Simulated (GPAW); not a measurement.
## 1T-PbBrI monolayer: dipole along the normal against field, fitted and tested on a withheld row

System: 1T-PbBrI monolayer, 1 I, 1 Pb and 1 Br in the cell. Cell as run: a = 4.571, b = 4.571, c = 17.520 Å, angles 90.0, 90.0, 120.0°, 3 atoms. From the study “Screening of a field by 1T-PbBrI monolayer”.

Method: GPAW, PAW setups; layer in a repeated cell with vacuum, relaxation of atoms and in-plane cell; induced dipole against applied field (GPAW 26.7.0). Settings shared by all rows: cutoff 400 eV. The levels nearest the Fermi level on the mesh lie 2.69 eV apart, so the slab is gapped there: the smearing puts the Fermi level inside the gap, and from either face the ionisation energy is the work function plus 1.7 eV. Both are Kohn-Sham levels on the mesh, and semilocal gaps are too small, so the affinity tends to come out too large and the ionisation energy too small. The relaxation of atoms and cell ran in a fully periodic cell without the dipole layer, so the atoms of this polar layer felt a small spurious field. The layer's cell and atoms come from the relaxation; spin-orbit coupling and temperature are left out.

The table, with one value held back:

```csv
field (V/Å),dipole along the normal (e·Å)
-0.2,-0.1249
-0.1,-0.0737
-0.05,-0.0481
0,-0.0223
0.05,0.0031
0.1,0.0287
0.2,0.0800
0.3,?
```

Q: Choose a law, fit it, and give the withheld dipole along the normal (field = 0.3 V/Å).

**Law.** In a weak field the induced dipole is proportional to the field, so the points should lie on a straight line whose intercept is the permanent dipole. In symbols, p = c0 + c1 F, with dipole along the normal in e·Å.

**Fit.** Least squares on 7 rows: the means are -3.9651e-18 for F and -0.0224571 for the value; the sums about the means are Sxx = 0.105 and Sxy = 0.05378. So c1 = Sxy/Sxx = 0.51219 and c0 = -0.0224571 − c1 × (-3.9651e-18) = -0.022457.

| field (V/Å) | computed | fit | computed − fit |
| --- | --- | --- | --- |
| -0.2 | -0.1249 | -0.12490 | 0.00000 |
| -0.1 | -0.0737 | -0.07368 | -0.00002 |
| -0.05 | -0.0481 | -0.04807 | -0.00003 |
| 0 | -0.0223 | -0.02246 | 0.00016 |
| 0.05 | 0.0031 | 0.00315 | -0.00005 |
| 0.1 | 0.0287 | 0.02876 | -0.00006 |
| 0.2 | 0.0800 | 0.07998 | 0.00002 |

The slope, 0.512 e Å²/V, is the response of the cell; times 14.40 eV Å it is a polarisability volume α of 7.38 Å³. Over the cell's area of 18.1 Å², 4πα/A = 5.12 Å, which in a slab model is d (1 − 1/ε).

**Prediction.** At field = 0.3 V/Å the law predicts 0.13120 e·Å. The computed value is 0.1313 e·Å, 0.00010 above the prediction (0.1 % of it). The row lies beyond the fitted rows, so this is an extrapolation. The miss is 1.4 times the rms residual of the fit, 0.00007.

Measured cost of this study's runs, whether or not they are used above (GPAW, whole script, PBE, PbIBr, 3 atoms, k-mesh 9×9, cutoff 400 eV): 8 runs, 41 s to 2.1 min each, on 1 thread of Arm Neoverse V1, shared host.

[Logs are printed without paths, hosts, clocks, repeated set-up lines and the standing remarks that a program may print on its own settings, such as how far it seeks lower states.]

[Hosts, paths, dates, database ids (printed as entryN), source tags and the programs' standing remarks are cut or masked in the printed files.]
